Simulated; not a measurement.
# TiTe2 (model cell, started as fluorite): phonon inputs changed, part 2 of 2

Aim: a phonon run on TiTe2 (model cell, started as fluorite) at the usual settings, then tests of other inputs against it.

DFT r2SCAN, scalar-relativistic, plane waves, PAW.

So far. Step 2 (Linear response at the zone centre): Before it was imposed, the acoustic sum rule was missed by 0.0011 eV/Å². Small misses are needed for a sound result but don't prove that mesh and cutoff are converged. The lowest optical mode is real, 109 cm⁻¹.

The structure was built from a prototype and need not be the compound's stable phase.

## (5) Test: Fermi-Dirac smearing 0.025 eV

The change under test: Fermi-Dirac smearing 0.025 eV. Smearing changes how the states near the Fermi level or the gap screen a displacement. Against the base run the input also has a 2×2×2 q mesh.

Input file input.yaml:

```yaml
crystal:
  lattice:
    - [0.0, 3.4400338818, 3.4400338818]
    - [3.4400338818, 0.0, 3.4400338818]
    - [3.4400338818, 3.4400338818, 0.0]
  atoms:
    - { symbol: Ti, position: [0.0, 0.0, 0.0] }
    - { symbol: Te, position: [0.25, 0.25, 0.25] }
    - { symbol: Te, position: [0.75, 0.75, 0.75] }
kpoints:
  mp_grid: { grid: [12, 12, 12] }
hamiltonian:
  xc: r2scan
scf:
  occupations: { method: fermi_dirac, width: 0.025 }
output:
  eigenvalues: true
phonons:
  method: dfpt
  qmesh: [2, 2, 2]
  temperatures: { t_max: 1000, t_step: 50 }
  qpath:
    path:
      - [[0.0, 0.0, 0.0], [0.5, 0.0, 0.5], [0.625, 0.25, 0.625]]
      - [[0.375, 0.375, 0.75], [0.0, 0.0, 0.0], [0.5, 0.5, 0.5], [0.5, 0.25, 0.75], [0.5, 0.0, 0.5]]
    npoints: 10
```

Run with:

```sh
$ dft run input.yaml --threads 4 --pin off --max-ram 7168MiB --backend cpu --events-out ev --progress --plain --runs-dir out
```

Numbers of over 12 decimals in the logs are rounded to 6 here.

The log of the run:

```text
Warning: phonons: the dynamical matrix that this run interpolates holds no multipole term above the dipole-dipole one, and a site of this crystal is no centre of inversion, so its interpolated transverse optical and acoustic branches and sound speeds can stay off near Gamma, and the density of states and the thermodynamics with them. What a run solves at a wave vector of phonons.qpoints, Gamma apart, where the deck admits one, is free of this, and under fd what a larger phonons.supercell samples
Engine: dft, aarch64-unknown-linux-gnu
Pseudopotentials: kind: paw
Pseudopotential: Ti, paw, valence charge 12, recommended cutoff 500 eV (meta_gga), Ti.paw
Pseudopotential: Te, paw, valence charge 16, recommended cutoff 500 eV (meta_gga), Te.paw
Functional definition: r2SCAN
  parameter k0 = 0.174
  parameter k1 = 0.065
  parameter a1 = 4.9479
  exchange = r2scan_x(k0 = k0, k1 = k1, a1 = a1)
  correlation = r2scan_c
Crystal: 3 atoms, lattice volume = 81.418 Å³
Basis set: ecut = 500 eV, 2085 PW (Γ), exchange–correlation on 180×180×180 points (125 copies of the dense FFT grid, shifted against one another)
Bands: 27, of which v1, the nominal top of the filled ones, is band 22 counted from 1 (21 counted from 0)
Symmetry: 48 space group operations
k-points: 280 of 1728 (irreducible under 4 space group operations, time reversal used)
Non-local potential: Ti, projectors of the file, l = 0: 3, l = 1: 2, l = 2: 3, l = 3: 1
Non-local potential: Te, projectors of the file, l = 0: 2, l = 1: 2, l = 2: 2, l = 3: 2
PAW form: soft (Blöchl's): semilocal exchange-correlation on the pseudo side does not see the compensation charge
PAW frozen core: Ti, regenerated for the run's functional (the file was generated under x = pbe(κ = 0.804, μ = 0.219515), c = pbe(β = 0.066725))
PAW frozen core: Te, regenerated for the run's functional (the file was generated under x = pbe(κ = 0.804, μ = 0.219515), c = pbe(β = 0.066725))
PAW one-centre angular grid: Ti, 590 points (default); XC on 160 Gauss nodes
PAW one-centre angular grid: Te, 590 points (default); XC on 160 Gauss nodes
Initial density: superposition of atomic densities (neutral atoms: chi_scale 0, normalization atom), corrected by the library's trained network
Initial wavefunctions: pseudopotential atomic-orbital guess
Functional: x = r2scan, c = r2scan; τ floored in thin density (d = 2e-4 eV/Å³)
SCF iter   1: F=—  HF=-16495.115053 eV  |F-HF|=—  |Δ(HF+E_count)|=         —  Δρ=1.98e-2  dr2=5.90e-1  dr2_τ=2.26e-2  ethr=1.77e-3  ⟨swp⟩=6.2  Hψ=34281  notcnv=0
preconditioner: auto → LDOS  [metal: Δε(μ)=0.002 eV  Ē_g=6.804 eV  σ=0.025 eV  W_gap=0.02  n_scr=14 (ndim 8)  ℏωp=16.5 eV  f_vac=0.044  D(μ)=3.57/eV (n_scr^D=26)  β→1.0]
SCF iter   2: F=—  HF=-16495.116493 eV  |F-HF|=—  |Δ(HF+E_count)|=   1.44e-3  Δρ=1.19e-2  dr2=1.60e-1  dr2_τ=1.98e-2  ethr=1.34e-3  ⟨swp⟩=3.0  Hψ=12006  notcnv=0
SCF iter   3: F=—  HF=-16495.113673 eV  |F-HF|=—  |Δ(HF+E_count)|=   2.82e-3  Δρ=4.33e-3  dr2=2.74e-2  dr2_τ=3.34e-4  ethr=3.64e-4  ⟨swp⟩=2.3  Hψ=9620  notcnv=0
SCF iter   4: F=—  HF=-16495.112868 eV  |F-HF|=—  |Δ(HF+E_count)|=   8.05e-4  Δρ=7.50e-4  dr2=7.97e-4  dr2_τ=2.95e-5  ethr=6.24e-5  ⟨swp⟩=2.1  Hψ=9078  notcnv=0
SCF iter   5: F=—  HF=-16495.112667 eV  |F-HF|=—  |Δ(HF+E_count)|=   2.01e-4  Δρ=6.04e-4  dr2=6.68e-4  dr2_τ=1.06e-5  ethr=1.81e-6  ⟨swp⟩=3.0  Hψ=15120  notcnv=0
SCF iter   6: F=—  HF=-16495.112625 eV  |F-HF|=—  |Δ(HF+E_count)|=   4.15e-5  Δρ=1.64e-4  dr2=3.73e-5  dr2_τ=1.46e-6  ethr=1.52e-6  ⟨swp⟩=1.5  Hψ=7797  notcnv=0
SCF iter   7: F=—  HF=-16495.112620 eV  |F-HF|=—  |Δ(HF+E_count)|=   5.13e-6  Δρ=6.92e-5  dr2=6.62e-6  dr2_τ=6.40e-8  ethr=8.47e-8  ⟨swp⟩=1.2  Hψ=7617  notcnv=0
SCF iter   8: F=—  HF=-16495.112619 eV  |F-HF|=—  |Δ(HF+E_count)|=   1.11e-6  Δρ=1.44e-5  dr2=3.43e-7  dr2_τ=2.60e-9  ethr=1.51e-8  ⟨swp⟩=1.4  Hψ=7697  notcnv=0
SCF iter   9: F=—  HF=-16495.112619 eV  |F-HF|=—  |Δ(HF+E_count)|=   1.72e-7  Δρ=1.38e-6  dr2=2.19e-9  dr2_τ=1.49e-10  ethr=7.79e-10  ⟨swp⟩=1.9  Hψ=8669  notcnv=0
SCF iter  10: F=—  HF=-16495.112619 eV  |F-HF|=—  |Δ(HF+E_count)|=  1.78e-10  Δρ=2.09e-7  dr2=4.92e-11  dr2_τ=1.66e-12  ethr=4.97e-12  ⟨swp⟩=2.0  Hψ=10057  notcnv=0
SCF iter  11: F=-16495.112619 eV  HF=-16495.112619 eV  |F-HF|=7.28e-12  |Δ(HF+E_count)|=  3.64e-12  Δρ=1.95e-8  dr2=6.11e-13  dr2_τ=1.75e-14  ethr=1.00e-12  ⟨swp⟩=5.8  Hψ=30864  notcnv=0
SCF 1 converged in 11 iterations: F = -16495.112619 eV  dr2 = 6.11e-13
[...]
k-points: 72 of 1728
[...]
eigensolver tolerance schedule: the retry pair's looser diagonalisation over-reported the residual by 220780.69 of it (diagonalisation noise at an unbounded share of the residual, at the tolerance the schedule requests for it); recorded, not acted on — ethr = c·dr2/N_el stays at c = 1.0e-1
[...]
SCF 2 converged in 6 iterations: F = -16495.112620 eV  dr2 = 5.25e-12
phonons: the bands overlap, so this run is a metal and interpolates without the dipole-dipole term. If the crystal is really an insulator or semiconductor, its LO-TO splitting is missing
DFPT response loops at Γ: preconditioner auto → Kerker (q_TF=auto, 2.462 Å⁻¹) (partly filled bands, converged f_vac=0.051); β = 1.00, the filter's whole step (`scf.mixing.beta` (0.50) is not read by the response loops under this deck's `scf.mixing.preconditioner`; to damp them name `kerker` or `kerker_dos`, under which they read `scf.mixing.beta`, and type it under 1.00, their step now; both keys bind the ground state too); Broyden in place of MSR1
```

Elapsed: 5.7 min, on 4 threads of Arm Neoverse N1, shared host; peak memory 3.6 GiB.

The run was cut off at the time limit after its SCF cycle had converged; no result of it is taken.

## (6) Outcome

- highest optical mode at the zone centre (no LO-TO term), base: 143 cm⁻¹
- lowest optical zone-centre mode, base: 109 cm⁻¹

In words: With finite displacements in the unit cell alone the run was refused at the start: finite displacements without a supercell. With shifted k mesh the run was stopped at its time limit after 340 s, which says nothing on the setting. With Fermi-Dirac smearing 0.025 eV the run was stopped at its time limit after 340 s, which says nothing on the setting. With no gap, or one that is small against the smearing, the frequencies hang on the k mesh and the smearing, most of all near Kohn anomalies. A semilocal functional can close a gap that the real compound would have, so the metallic treatment may be an artefact of the level. Spin-orbit coupling is left out, which can matter for the heavy elements here. The starting cell was built on a prototype and not taken from a measurement, so the phase need not exist. These are harmonic frequencies at zero temperature: anharmonic shifts, linewidths and thermal expansion are left out.

[Logs are printed without paths, hosts, clocks, repeated set-up lines and the standing remarks that a program may print on its own settings, such as how far it seeks lower states.]

[Hosts, paths, dates, database ids (printed as entryN), source tags and the programs' standing remarks are cut or masked in the printed files.]
